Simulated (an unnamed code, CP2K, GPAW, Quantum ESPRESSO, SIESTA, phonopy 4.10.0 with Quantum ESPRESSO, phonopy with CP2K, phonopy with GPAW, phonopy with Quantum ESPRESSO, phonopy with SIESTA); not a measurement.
# Rb3SeI (Pm-3m): zone-centre modes from displaced atoms

Aim: the zone-centre modes of Rb3SeI (Pm-3m) from the forces on displaced atoms, in more than one program.

Main program and level: Quantum ESPRESSO 7.5; DFT LDA, plane waves, GBRV ultrasoft pseudopotentials (first level).

The structure was built from a prototype and need not be the compound's stable phase.

### 1. The structure

The structure is cubic, space group Pm-3m (No. 221). The conventional cell has a = 6.650 Å, b = 6.650 Å, c = 6.650 Å, α = 90.00°, β = 90.00°, γ = 90.00°. I has 12 Rb at 4.70 Å nearest. Nearest to Se lie 6 Rb at 3.33 Å. Nearest to Rb lie 2 Se at 3.33 Å and 8 Rb at 4.70 Å and 4 I at 4.70 Å. Farther neighbours and most contacts between anions are not listed.

### 2. A probe with smearing

A cheap run with smearing and empty bands tells whether the crystal has a gap, which sets the smearing width and the k meshes later on.

This step: DFT LDA, scalar-relativistic, plane waves, PAW; PAW set soft_1 (unnamed code).

Contents of input.yaml:

```yaml
crystal:
  lattice:
    - [6.65, 0.0, 0.0]
    - [0.0, 6.65, 0.0]
    - [0.0, 0.0, 6.65]
  atoms:
    - { symbol: I, position: [0.0, 0.0, 0.0] }
    - { symbol: Se, position: [0.5, 0.5, 0.5] }
    - { symbol: Rb, position: [0.5, 0.5, 0.0] }
    - { symbol: Rb, position: [0.5, 0.0, 0.5] }
    - { symbol: Rb, position: [0.0, 0.5, 0.5] }
kpoints:
  mp_grid: { grid: [4, 4, 4] }
hamiltonian:
  xc: lda
  pseudopotentials: { kind: paw, paw: { folder: soft_1 }, xc_functional: pbe }
scf:
  occupations: { method: gaussian, width: 0.1 }
output:
  forces: true
  stress: true
  eigenvalues: true
```

Run with:

```
$ dft run input.yaml --threads 4 --pin off --max-ram 9216MiB --backend cpu --events-out ev --progress --plain --runs-dir out
```

Numbers of over 12 decimals in the logs are rounded to 6 here.

Log:

```text
Engine: dft, aarch64-unknown-linux-gnu
Pseudopotentials: kind: paw
Pseudopotential: I, paw, valence charge 17, recommended cutoff 420 eV (normal), soft_1/I.paw
Pseudopotential: Se, paw, valence charge 16, recommended cutoff 420 eV (normal), soft_1/Se.paw
Pseudopotential: Rb, paw, valence charge 9, recommended cutoff 420 eV (normal), soft_1/Rb.paw
Functional definition: SPW92
  exchange = slater_x
  correlation = pw_c
Crystal: 5 atoms, lattice volume = 294.080 Å³
Basis set: ecut = 420 eV, 5743 PW (Γ)
Bands: 36, of which v1, the nominal top of the filled ones, is band 30 counted from 1 (29 counted from 0)
Symmetry: 48 space group operations
Space group: Pm-3m (ITA 221), of the structure as read, at distance tolerance 6.7e-5 Å
k-points: 10 of 64
Non-local potential: I, projectors of the file, l = 0: 2, l = 1: 2, l = 2: 2, l = 3: 1
Non-local potential: Se, projectors of the file, l = 0: 2, l = 1: 2, l = 2: 3, l = 3: 1
[...]
--- Forces (eV/Å), atoms counted from 1 ---
  atom   1  I     -0.00000000    -0.00000000    -0.00000000
  atom   2  Se     0.00000000    -0.00000000     0.00000000
  atom   3  Rb     0.00000000    -0.00000000     0.00000000
  atom   4  Rb    -0.00000000     0.00000000    -0.00000000
  atom   5  Rb     0.00000000     0.00000000     0.00000000
  max |Σ_I F_I| component: 4.40e-30 eV/Å
--- Stress (GPa, compression-positive) ---
       -1.373511       0.000000       0.000000
       -0.000000      -1.373511       0.000000
        0.000000       0.000000      -1.373511
  P = ⅓ Tr σ = -1.3735 GPa (-13.735 kbar)
--- Band table (eV; the first three rows and the last of 10) ---
  k-point 0: bands = [... 26 lower, 0.1527, 1.7749, 1.7749, 1.7749, 2.8967, 4.7402, 4.7402, 5.6337, ... 1 higher]
  k-point 1: bands = [... 26 lower, 0.1485, 1.3593, 1.7329, 1.7329, 3.3959, 4.8938, 5.0155, 5.7837, ... 1 higher]
  k-point 2: bands = [... 26 lower, 0.1443, 1.0347, 1.6929, 1.6929, 4.2208, 4.4876, 5.4824, 6.0279, ... 1 higher]
  k-point 9: bands = [... 26 lower, 0.0729, 0.9405, 0.9405, 0.9405, 5.3410, 5.3410, 5.3410, 5.4756, ... 1 higher]
[key lines of the parts left out:]
SCF converged after 10 iterations
Free energy (F): -22256.727210 eV
Fermi energy:    2.340697 eV
```

It took 1.8 s on 4 threads of Arm Neoverse V2, shared host; peak memory 0.58 GiB.

Numbers from this step:

| Property | Result |
| --- | --- |
| pressure | -1.374 GPa |
| gap on the k-mesh | 1.122 eV |
| volume per atom | 58.82 Å³ |

A gap of 1.1 eV opens on this mesh, so the crystal is taken as an insulator; the start stands at -1.4 GPa.

### 3. The level's own cell, Quantum ESPRESSO LDA

A level has its own equilibrium cell, which is sought here; levels that aren't relaxed below take the first one's cell. Plane waves with GBRV ultrasoft potentials: the basis doesn't move with the atoms and converges with the cutoff.

This step: DFT LDA, plane waves, GBRV ultrasoft pseudopotentials (Quantum ESPRESSO 7.5).

Contents of relax.py:

```python
import os
import numpy as np
from ase.io import read, write
from ase.calculators.espresso import Espresso, EspressoProfile
from ase.constraints import FixSymmetry
from ase.optimize import BFGS
from ase.filters import FrechetCellFilter

def calculator(label):
    return Espresso(profile=EspressoProfile(command='mpirun -n 4 pw.x -nk 4', pseudo_dir=os.path.abspath('pseudo')), directory=label,
                    pseudopotentials={'I': 'I.upf', 'Se': 'Se.upf', 'Rb': 'Rb.upf'}, kpts=(4, 4, 4),
                    input_data=dict(ecutwfc=54.0, ecutrho=324.0, occupations='smearing', smearing='gaussian', degauss=0.002, conv_thr=1e-10,
                                    mixing_beta=0.7, electron_maxstep=200, tprnfor=True, tstress=True, disk_io='none'))

atoms = read('POSCAR')
atoms.set_constraint(FixSymmetry(atoms, symprec=1e-3))
atoms.calc = calculator('relax')
opt = BFGS(FrechetCellFilter(atoms), trajectory='relax.traj')
if not opt.run(fmax=0.002, steps=80):
    raise RuntimeError('relaxation not converged')
print('cell', atoms.cell.cellpar().round(4), 'volume per atom', round(atoms.get_volume() / len(atoms), 4))
```

Contents of POSCAR:

```
I  Se Rb
 1.0000000000000000
     6.6500000000000004    0.0000000000000000    0.0000000000000000
     0.0000000000000000    6.6500000000000004    0.0000000000000000
     0.0000000000000000    0.0000000000000000    6.6500000000000004
 I   Se  Rb 
   1   1   3
Direct
  0.0000000000000000  0.0000000000000000  0.0000000000000000
  0.5000000000000000  0.5000000000000000  0.5000000000000000
  0.5000000000000000  0.5000000000000000  0.0000000000000000
  0.5000000000000000  0.0000000000000000  0.5000000000000000
  0.0000000000000000  0.5000000000000000  0.5000000000000000
```

Run with:

```
$ python relax.py
```

Log:

```text
[clock times left out]
Step          Energy          fmax
BFGS:    0    -3647.059536        0.509080
BFGS:    1    -3647.070546        0.498529
BFGS:    2    -3647.269330        0.151073
BFGS:    3    -3647.283905        0.039198
BFGS:    4    -3647.284991        0.002150
BFGS:    5    -3647.284993        0.000046
cell [ 6.2913  6.2913  6.2913 90.     90.     90.    ] volume per atom 49.8024
```

Step by step:

```csv
step,energy less that of the first step (eV),volume (Å³)
1,0.0000,294.08
2,-0.0110,292.80
3,-0.2098,259.69
4,-0.2244,246.49
5,-0.2255,249.15
6,-0.2255,249.01
```

```csv
"conventional cell, symmetrised",before,after,change
a (Å),6.650,6.291,-5.4 %
b (Å),6.650,6.291,-5.4 %
c (Å),6.650,6.291,-5.4 %
volume (Å³/atom),58.82,49.80,-15.3 %
```

Final coordinates:

```
I Se Rb
1.0
     6.29130    0.00000    0.00000
     0.00000    6.29130    0.00000
     0.00000    0.00000    6.29130
I Se Rb
1 1 3
Direct
  0.00000 0.00000 0.00000
  0.50000 0.50000 0.50000
  0.50000 0.50000 0.00000
  0.50000 0.00000 0.50000
  0.00000 0.50000 0.50000
```

Numbers from this step:

| Quantity | Value |
| --- | --- |
| volume per atom | 49.80 Å³ |

The cutoff is raised for this step, since the stress converges more slowly than the forces and a low one would shrink the cell.

### 4. Forces on displaced atoms, Quantum ESPRESSO LDA (own cell)

At the zone centre all cells move alike, so single atoms of the unit cell are moved, by 0.02 Å along the few directions that symmetry leaves unlike.

Contents of forces.py:

```python
import os
import numpy as np
from ase.io import read, write
from ase.calculators.espresso import Espresso, EspressoProfile
from glob import glob

def calculator(label):
    return Espresso(profile=EspressoProfile(command='mpirun -n 4 pw.x -nk 4', pseudo_dir=os.path.abspath('pseudo')), directory=label,
                    pseudopotentials={'I': 'I.upf', 'Se': 'Se.upf', 'Rb': 'Rb.upf'}, kpts=(4, 4, 4),
                    input_data=dict(ecutwfc=40.0, ecutrho=240.0, occupations='smearing', smearing='gaussian', degauss=0.002, conv_thr=1e-10,
                                    mixing_beta=0.7, electron_maxstep=200, tprnfor=True, tstress=False, disk_io='none'))

forces = []
for name in sorted(glob('POSCAR-*')):
    atoms = read(name, format='vasp')
    atoms.calc = calculator(name.replace('POSCAR', 'disp'))
    forces.append(atoms.get_forces())
    print(name, 'energy', round(atoms.get_potential_energy(), 6), 'eV  largest force', round(float(abs(forces[-1]).max()), 5), 'eV/A', flush=True)
np.save('forces.npy', np.array(forces))
```

Contents of POSCAR:

```
I  Se Rb
 1.0000000000000000
     6.2912955000000021    0.0000000000000000    0.0000000000000000
     0.0000000000000000    6.2912955000000021    0.0000000000000000
     0.0000000000000000    0.0000000000000000    6.2912955000000021
 I   Se  Rb 
   1   1   3
Direct
  0.0000000000000000  0.0000000000000000  0.0000000000000000
  0.5000000000000000  0.5000000000000000  0.5000000000000000
  0.5000000000000000  0.5000000000000000  0.0000000000000000
  0.5000000000000000  0.0000000000000000  0.5000000000000000
  0.0000000000000000  0.5000000000000000  0.5000000000000000
```

Contents of displace.py:

```python
import phonopy
from phonopy.interface.calculator import read_crystal_structure, write_supercells_with_displacements

cell, info = read_crystal_structure('POSCAR', interface_mode='vasp')
ph = phonopy.Phonopy(cell, supercell_matrix=[1, 1, 1], primitive_matrix='P')
ph.generate_displacements(distance=0.02)
write_supercells_with_displacements('vasp', ph.supercell, ph.supercells_with_displacements)
ph.save('phonopy_disp.yaml')
print(len(ph.supercells_with_displacements), 'displaced supercells of', len(ph.supercell), 'atoms')
```

Run with:

```
$ python displace.py
$ python forces.py
```

Log:

```text
POSCAR-001 energy -3647.283762 eV  largest force 0.00592 eV/A
POSCAR-002 energy -3647.282859 eV  largest force 0.07101 eV/A
POSCAR-003 energy -3647.28322 eV  largest force 0.06306 eV/A
```

The largest force components lie between 0.0059 and 0.071 eV/Å. The forces are taken at 40 Ry, well under the cutoff of the relaxation, so they carry a larger basis error.

### 5. Force constants by phonopy, Quantum ESPRESSO LDA (own cell)

Forces over shifts give the constants, symmetry fills in the rest, and the drift of the forces is removed so that the acoustic modes vanish at Γ.

Contents of phonons.py:

```python
import numpy as np
import phonopy

ph = phonopy.load('phonopy_disp.yaml', produce_fc=False, is_nac=False)
f = np.load('forces.npy')
ph.forces = f - f.mean(axis=1, keepdims=True)
ph.produce_force_constants()
ph.symmetrize_force_constants()
ph.run_qpoints([[0, 0, 0]])
print('THz', np.round(ph.qpoints.frequencies[0], 3))
ph.set_irreps([0, 0, 0], degeneracy_tolerance=0.05)
ph.show_irreps()
```

Run with:

```
$ python phonons.py
```

Log:

```text
THz [-1.15  -1.15  -1.15  -0.867 -0.867 -0.867  0.     0.     0.     1.349
  1.349  1.349  4.74   4.74   4.74 ]

-------------------------------
  Irreducible representations
-------------------------------
q-point: [0. 0. 0.]
Point group: m-3m
Point group at q-point: m-3m

Original rotation matrices:

     1         2         3         4         5         6
 --------  --------  --------  --------  --------  --------
  1  0  0  -1  0  0   0 -1  0   0  1  0  -1  0  0   1  0  0
  0  1  0   0 -1  0   1  0  0  -1  0  0   0 -1  0   0  1  0
  0  0  1   0  0 -1   0  0  1   0  0 -1   0  0  1   0  0 -1

     7         8         9        10        11        12
 --------  --------  --------  --------  --------  --------
  0  1  0   0 -1  0   1  0  0  -1  0  0   0 -1  0   0  1  0
 -1  0  0   1  0  0   0 -1  0   0  1  0  -1  0  0   1  0  0
  0  0  1   0  0 -1   0  0 -1   0  0  1   0  0 -1   0  0  1

    13        14        15        16        17        18
 --------  --------  --------  --------  --------  --------
 -1  0  0   1  0  0   0  1  0   0 -1  0   0  0  1   0  0 -1
  0  1  0   0 -1  0   1  0  0  -1  0  0   1  0  0  -1  0  0
  0  0 -1   0  0  1   0  0 -1   0  0  1   0  1  0   0 -1  0

    19        20        21        22        23        24
 --------  --------  --------  --------  --------  --------
  0  0  1   0  0 -1   0  0  1   0  0 -1   0  0  1   0  0 -1
  0 -1  0   0  1  0  -1  0  0   1  0  0   0  1  0   0 -1  0
  1  0  0  -1  0  0   0 -1  0   0  1  0  -1  0  0   1  0  0

    25        26        27        28        29        30
 --------  --------  --------  --------  --------  --------
  0  0 -1   0  0  1   0  0 -1   0  0  1   0  0 -1   0  0  1
  1  0  0  -1  0  0   0 -1  0   0  1  0  -1  0  0   1  0  0
  0 -1  0   0  1  0  -1  0  0   1  0  0   0  1  0   0 -1  0

    31        32        33        34        35        36
 --------  --------  --------  --------  --------  --------
  0  0 -1   0  0  1   0  1  0   0 -1  0   1  0  0  -1  0  0
[...]
37        38        39        40        41        42
 --------  --------  --------  --------  --------  --------
[...]
43        44        45        46        47        48
 --------  --------  --------  --------  --------  --------
[...]
Transformation matrix:

 1.000  0.000  0.000
 0.000  1.000  0.000
 0.000  0.000  1.000

Rotation matrices after transformation matrix:

     E         i        C4        S4       C4^2       sgh
 --------  --------  --------  --------  --------  --------
[...]
C4        S4       C4^2       sgh       C2        sgd
 --------  --------  --------  --------  --------  --------
[...]
C4^2       sgh       C2        sgd       C3        S6
 --------  --------  --------  --------  --------  --------
[...]
C2        sgd       C3        S6        C4        S4
 --------  --------  --------  --------  --------  --------
[...]
C3        S6        C2        sgd       C3        S6
 --------  --------  --------  --------  --------  --------
[...]
C4        S4        C3        S6        C4        S4
 --------  --------  --------  --------  --------  --------
[...]
0  1  0   0 -1  0   0  0  1   0  0 -1   0  0  1   0  0 -1
  1  0  0  -1  0  0   1  0  0  -1  0  0   0 -1  0   0  1  0

    C3        S6        C2        sgd       C3        S6
 --------  --------  --------  --------  --------  --------
  0 -1  0   0  1  0  -1  0  0   1  0  0   0 -1  0   0  1  0
  0  0  1   0  0 -1   0  0  1   0  0 -1   0  0 -1   0  0  1
 -1  0  0   1  0  0   0  1  0   0 -1  0   1  0  0  -1  0  0

    C2        sgd       C3        S6        C4        S4
 --------  --------  --------  --------  --------  --------
 -1  0  0   1  0  0   0  1  0   0 -1  0   1  0  0  -1  0  0
  0  0 -1   0  0  1   0  0 -1   0  0  1   0  0 -1   0  0  1
  0 -1  0   0  1  0  -1  0  0   1  0  0   0  1  0   0 -1  0

Character table:

  1 (  -1.150): T1u
    ( 3,   0.0) ( 3, 180.0) ( 1,   0.0) ( 1, 180.0) ( 1, 180.0) ( 1,   0.0)
    ( 1,   0.0) ( 1, 180.0) ( 1, 180.0) ( 1,   0.0) ( 1, 180.0) ( 1,   0.0)
    ( 1, 180.0) ( 1,   0.0) ( 1, 180.0) ( 1,   0.0) ( 0,   0.0) ( 0,   0.0)
    ( 1, 180.0) ( 1,   0.0) ( 0,   0.0) ( 0,   0.0) ( 1,   0.0) ( 1, 180.0)
    ( 0,   0.0) ( 0,   0.0) ( 1, 180.0) ( 1,   0.0) ( 0,   0.0) ( 0,   0.0)
    ( 1,   0.0) ( 1, 180.0) ( 0,   0.0) ( 0,   0.0) ( 1,   0.0) ( 1, 180.0)
    ( 0,   0.0) ( 0,   0.0) ( 1, 180.0) ( 1,   0.0) ( 0,   0.0) ( 0,   0.0)
    ( 1, 180.0) ( 1,   0.0) ( 0,   0.0) ( 0,   0.0) ( 1,   0.0) ( 1, 180.0)

  4 (  -0.867): T2u
    ( 3,   0.0) ( 3, 180.0) ( 1, 180.0) ( 1,   0.0) ( 1, 180.0) ( 1,   0.0)
    ( 1, 180.0) ( 1,   0.0) ( 1, 180.0) ( 1,   0.0) ( 1,   0.0) ( 1, 180.0)
    ( 1, 180.0) ( 1,   0.0) ( 1,   0.0) ( 1, 180.0) ( 0,   0.0) ( 0,   0.0)
    ( 1,   0.0) ( 1, 180.0) ( 0,   0.0) ( 0,   0.0) ( 1, 180.0) ( 1,   0.0)
    ( 0,   0.0) ( 0,   0.0) ( 1,   0.0) ( 1, 180.0) ( 0,   0.0) ( 0,   0.0)
    ( 1, 180.0) ( 1,   0.0) ( 0,   0.0) ( 0,   0.0) ( 1, 180.0) ( 1,   0.0)
    ( 0,   0.0) ( 0,   0.0) ( 1,   0.0) ( 1, 180.0) ( 0,   0.0) ( 0,   0.0)
    ( 1,   0.0) ( 1, 180.0) ( 0,   0.0) ( 0,   0.0) ( 1, 180.0) ( 1,   0.0)

  7 (  -0.000): T1u
[...]
10 (   1.349): T1u
[...]
13 (   4.740): T1u
    ( 3,   0.0) ( 3, 180.0) ( 1,   0.0) ( 1, 180.0) ( 1, 180.0) ( 1,   0.0)
    ( 1,   0.0) ( 1, 180.0) ( 1, 180.0) ( 1,   0.0) ( 1, 180.0) ( 1,   0.0)
    ( 1, 180.0) ( 1,   0.0) ( 1, 180.0) ( 1,   0.0) ( 0,   0.0) ( 0,   0.0)
    ( 1, 180.0) ( 1,   0.0) ( 0,   0.0) ( 0,   0.0) ( 1,   0.0) ( 1, 180.0)
    ( 0,   0.0) ( 0,   0.0) ( 1, 180.0) ( 1,   0.0) ( 0,   0.0) ( 0,   0.0)
    ( 1,   0.0) ( 1, 180.0) ( 0,   0.0) ( 0,   0.0) ( 1,   0.0) ( 1, 180.0)
    ( 0,   0.0) ( 0,   0.0) ( 1, 180.0) ( 1,   0.0) ( 0,   0.0) ( 0,   0.0)
    ( 1, 180.0) ( 1,   0.0) ( 0,   0.0) ( 0,   0.0) ( 1,   0.0) ( 1, 180.0)
```

Worked out from the results:

- highest optical zone-centre mode (no LO-TO term): 158.1 cm⁻¹
- lowest optical zone-centre mode: -38.37 cm⁻¹

No LO-TO term; unit eigenvectors of the mass-weighted matrix. The modes at Γ (shares of kinetic energy by element, %) (negative means imaginary):

```csv
mode,frequency (cm⁻¹),symmetry,I %,Se %,Rb %
1,-38.4,T1u,53,1,47
2,-38.4,T1u,53,1,47
3,-38.4,T1u,53,1,47
4,-28.9,T2u,0,0,100
5,-28.9,T2u,0,0,100
6,-28.9,T2u,0,0,100
7,0.0,T1u,27,17,55
8,0.0,T1u,27,17,55
9,0.0,T1u,27,17,55
10,45.0,T1u,20,37,43
11,45.0,T1u,20,37,43
12,45.0,T1u,20,37,43
13,158.1,T1u,0,45,55
14,158.1,T1u,0,45,55
15,158.1,T1u,0,45,55
```

Displacements in mode 2 (-38.4 cm⁻¹), the largest set to 1:
```
I1   0.00 -0.13  1.00
Se2  0.00 -0.02  0.13
Rb3  0.00  0.11  0.02
Rb4  0.00  0.00 -0.81
Rb5  0.00  0.11 -0.81
```

Displacements in mode 4 (-28.9 cm⁻¹), the largest set to 1:
```
I1   0.00  0.00  0.00
Se2  0.00  0.00  0.00
Rb3  0.08  0.61  0.00
Rb4 -0.08  0.00  1.00
Rb5  0.00 -0.61 -1.00
```

The lowest optical mode at Γ is imaginary, 38i cm⁻¹.

### 6. The level's own cell, SIESTA LDA DZP

A level has its own equilibrium cell, which is sought here; levels that aren't relaxed below take the first one's cell. Strictly confined atomic orbitals (DZP) keep the basis small; forces then carry an error of the basis and a ripple from the real-space grid.

This step: DFT LDA, numerical atomic orbitals (DZP), PseudoDojo norm-conserving pseudopotentials converted to PSML (SIESTA 5.4.2).

Contents of relax.py:

```python
import os
import numpy as np
from ase.io import read, write
from ase.units import Rydberg
from ase.calculators.siesta import Siesta
from ase.calculators.siesta.parameters import Species
from ase.constraints import FixSymmetry
from ase.optimize import BFGS
from ase.filters import FrechetCellFilter

def calculator(label):
    return Siesta(label='siesta', directory=label, command='mpirun -n 4 siesta < PREFIX.fdf > PREFIX.out', xc='PW92', basis_set='DZP',
                  energy_shift=0.005 * Rydberg, mesh_cutoff=800 * Rydberg, spin='non-polarized', pseudo_path=os.path.abspath('pseudo'), symlink_pseudos=True,
                  species=[Species(symbol=e, basis_set='DZP', pseudopotential=e + '.psml') for e in ['I', 'Se', 'Rb']],
                  fdf_arguments={'kgrid.MonkhorstPack': ['4 0 0 0.0', '0 4 0 0.0', '0 0 4 0.0'], 'SCF.DM.Tolerance': 1e-6, 'MaxSCFIterations': 200, 'SCF.MustConverge': True,
                                 'ElectronicTemperature': '0.01 eV', 'SCF.Mixer.Weight': 0.2, 'SCF.Mixer.History': 8, 'Diag.ParallelOverK': True,
                                 'Grid.CellSampling': ['0.5 0.5 0.0', '0.5 0.0 0.5', '0.0 0.5 0.5']})

atoms = read('POSCAR')
atoms.set_constraint(FixSymmetry(atoms, symprec=1e-3))
atoms.calc = calculator('relax')
opt = BFGS(FrechetCellFilter(atoms), trajectory='relax.traj')
if not opt.run(fmax=0.002, steps=80):
    raise RuntimeError('relaxation not converged')
print('cell', atoms.cell.cellpar().round(4), 'volume per atom', round(atoms.get_volume() / len(atoms), 4))
```

POSCAR is that of step 4.

Run with:

```
$ python relax.py
```

Log:

```text
[clock times left out]
Step          Energy          fmax
BFGS:    0    -5867.246610        0.204434
BFGS:    1    -5867.248361        0.196666
BFGS:    2    -5867.271234        0.003457
BFGS:    3    -5867.271237        0.000110
cell [ 6.3904  6.3904  6.3904 90.     90.     90.    ] volume per atom 52.1944
```

Step by step:

```csv
step,energy less that of the first step (eV),volume (Å³)
1,0.0000,249.01
2,-0.0018,249.45
3,-0.0246,260.77
4,-0.0246,260.97
```

```csv
"conventional cell, symmetrised",before,after,change
a (Å),6.291,6.390,+1.6 %
b (Å),6.291,6.390,+1.6 %
c (Å),6.291,6.390,+1.6 %
volume (Å³/atom),49.80,52.19,+4.8 %
```

The relaxed structure:

```cif
data_structure
_symmetry_space_group_name_H-M 'P 1'
_symmetry_Int_Tables_number 1
_cell_length_a 6.3904
_cell_length_b 6.3904
_cell_length_c 6.3904
_cell_angle_alpha 90.000
_cell_angle_beta 90.000
_cell_angle_gamma 90.000
_cell_volume 260.97
loop_
_atom_site_label
_atom_site_type_symbol
_atom_site_fract_x
_atom_site_fract_y
_atom_site_fract_z
_atom_site_occupancy
I1 I 0.00000 0.00000 0.00000 1
Se2 Se 0.50000 0.50000 0.50000 1
Rb3 Rb 0.50000 0.50000 0.00000 1
Rb4 Rb 0.50000 0.00000 0.50000 1
Rb5 Rb 0.00000 0.50000 0.50000 1
```

Worked out from the results:

- volume per atom: 52.19 Å³

Its volume is 4.8 % above that of the first level, more than one functional should allow: the basis or the potentials of one of the two are at fault.

[end of part 1 of 3]

[Host names and launcher messages were left out of these logs when they were recorded.]

[Logs are printed without paths, hosts, clocks, repeated set-up lines and the standing remarks that a program may print on its own settings, such as how far it seeks lower states.]

[Hosts, paths, dates, database ids (printed as entryN), source tags and the programs' standing remarks are cut or masked in the printed files.]
